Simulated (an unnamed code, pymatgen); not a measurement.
# Powder pattern of GaHSO

Space group Pmn2_1 (no. 31), a = 3.2020 Å, b = 5.9611 Å, c = 5.7223 Å.

| site | atom | x | y | z |
| --- | --- | --- | --- | --- |
| 2a | Ga | 1/2 | 0.3665 | 0.4468 |
| 2a | S | 1/2 | 0.3558 | 0.0445 |
| 2a | O | 1/2 | 0.8233 | 0.0147 |
| 2a | H | 1/2 | 0.9879 | 0.9880 |

A made-up structure: cell and coordinates come from a PBEsol relaxation of a made-up starting structure.

Give the powder pattern for X-rays of λ = 0.3696 Å, 2θ from 0° to 15° (lines of intensity 1 or more; isotropic B of 1.03 Å² (Ga), 1.44 Å² (S), 1.57 Å² (O) and 1.66 Å² (H)).

| 2θ (°) | d (Å) | I | hkl |
| --- | --- | --- | --- |
| 3.553 | 5.9611 | 100.0 | 010 |
| 5.132 | 4.1281 | 51.9 | 011 |
| 7.109 | 2.9806 | 3.0 | 020 |
| 7.407 | 2.8611 | 52.0 | 002 |
| 7.513 | 2.8208 | 37.5 | 110 |
| 7.584 | 2.7943 | 13.5 | 101 |
| 8.017 | 2.6435 | 13.2 | 021 |
| 8.217 | 2.5794 | 18.2 | 012 |
| 8.377 | 2.5301 | 22.5 | 111 |
| 9.718 | 2.1817 | 57.5 | 120 |
| 10.273 | 2.0641 | 1.5 | 022 |
| 10.557 | 2.0087 | 20.6 | 112 |
| 10.673 | 1.9870 | 8.9 | 030 |
| 11.300 | 1.8771 | 2.7 | 031 |
| 11.677 | 1.8167 | 10.5 | 013 |
| 12.230 | 1.7349 | 39.7 | 122 |
| 12.568 | 1.6884 | 6.4 | 130 |
| 12.950 | 1.6387 | 13.4 | 103 |
| 13.003 | 1.6321 | 6.8 | 032 |
| 13.106 | 1.6194 | 8.2 | 131 |
| 13.210 | 1.6066 | 12.2 | 023 |
| 13.257 | 1.6010 | 11.1 | 200 |
| 13.433 | 1.5801 | 10.2 | 113 |
| 13.729 | 1.5462 | 5.3 | 210 |
| 14.223 | 1.4927 | 5.5 | 211 |
| 14.246 | 1.4903 | 6.4 | 040 |
| 14.603 | 1.4541 | 5.8 | 132 |
| 14.844 | 1.4306 | 1.9 | 004 |

The strongest lines are 010 at 3.55°, 120 at 9.72° and 002 at 7.41°. These are simulated lines (pymatgen; kinematic powder X-ray diffraction, neutral independent atoms without anomalous dispersion, Lorentz-polarisation factor of an unpolarised beam without monochromator).

Intensity goes as |F|² × multiplicity × Lorentz-polarisation factor, with F = Σ f exp(−B s²) × Σ exp 2πi(hx + ky + lz) over the elements, s = sin θ/λ (f in electrons):

| hkl | s (Å⁻¹) | Ga: f·T × phase sum | S: f·T × phase sum | O: f·T × phase sum | H: f·T × phase sum | abs F | m | LP | I |
| --- | --- | --- | --- | --- | --- | --- | --- | --- | --- |
| 010 | 0.084 | 29.04 × (-1.34) | 14.51 × (-1.23) | 7.37 × (0.89) | 0.85 × (1.99) | 48.5 | 2 | 2078.1 | 100.0 |
| 011 | 0.121 | 27.46 × (-0.49-1.41i) | 13.23 × (-0.43+1.51i) | 6.78 × (0.17-1.78i) | 0.72 × (-0.01-0.15i) | 35.7 | 4 | 994.8 | 51.9 |
| 002 | 0.175 | 25.07 × (1.57-1.24i) | 11.32 × (1.70+1.06i) | 5.77 × (1.97+0.37i) | 0.53 × (1.98-0.30i) | 73.0 | 2 | 476.4 | 52.0 |

For 010, |F| is 47 % of what all atoms in phase would give; for 011 it is 37 %.

Give the powder pattern for neutrons of λ = 1.1545 Å, 2θ from 1° to 45° (lines of intensity 1 or more; isotropic B of 1.04 Å² (Ga), 1.17 Å² (S), 1.76 Å² (O) and 2.36 Å² (H)).

```csv
2θ (°),d (Å),I,hkl
11.114,5.9612,98.0,010
16.076,4.1281,100.0,011
22.334,2.9806,28.3,020
23.279,2.8611,38.2,002
23.617,2.8208,5.7,110
23.844,2.7943,13.9,101
25.226,2.6435,8.0,021
25.863,2.5794,29.1,012
26.377,2.5301,6.8,111
30.685,2.1817,79.3,120
32.481,2.0641,22.5,022
32.899,2.0385,31.7,121
33.401,2.0087,8.3,112
35.820,1.8771,1.3,031
37.053,1.8167,16.0,013
38.870,1.7349,71.3,122
39.985,1.6884,12.2,130
41.251,1.6387,23.9,103
41.427,1.6321,2.2,032
41.767,1.6194,60.0,131
42.114,1.6066,19.1,023
42.268,1.6010,15.5,200
42.855,1.5801,6.6,113
43.842,1.5462,10.7,210
```

The strongest lines are 011 at 16.08°, 010 at 11.11° and 120 at 30.68°. These are simulated lines (pymatgen; kinematic powder neutron diffraction, constant wavelength, bound coherent scattering lengths of natural elements, Lorentz factor 1/(sin² θ cos θ), nuclear scattering alone).

Scattering powers: Ga Z = 31, b = 7.288 fm, S Z = 16, b = 2.847 fm, O Z = 8, b = 5.803 fm and H Z = 1, b = -3.739 fm. H scatters neutrons with a negative length.

Natural hydrogen adds a large incoherent background, which is why such samples are usually deuterated.

Measured cost of the runs behind these results (GaHSO), all on 4 threads of Arm Neoverse V2, shared host:

| program | run | level | atoms | k-mesh | cutoff | wall time |
| --- | --- | --- | --- | --- | --- | --- |
| pymatgen | X-ray powder pattern | – | – | – | – | 0.93 s |
| pymatgen | neutron powder pattern | – | – | – | – | 1 s |
| unnamed code | cell relaxation | PBEsol | 8 | 8×6×5 | 420 eV | 1.9 min |

[Logs are printed without paths, hosts, clocks, repeated set-up lines and the standing remarks that a program may print on its own settings, such as how far it seeks lower states.]

[A formula made up here can match a known compound.]
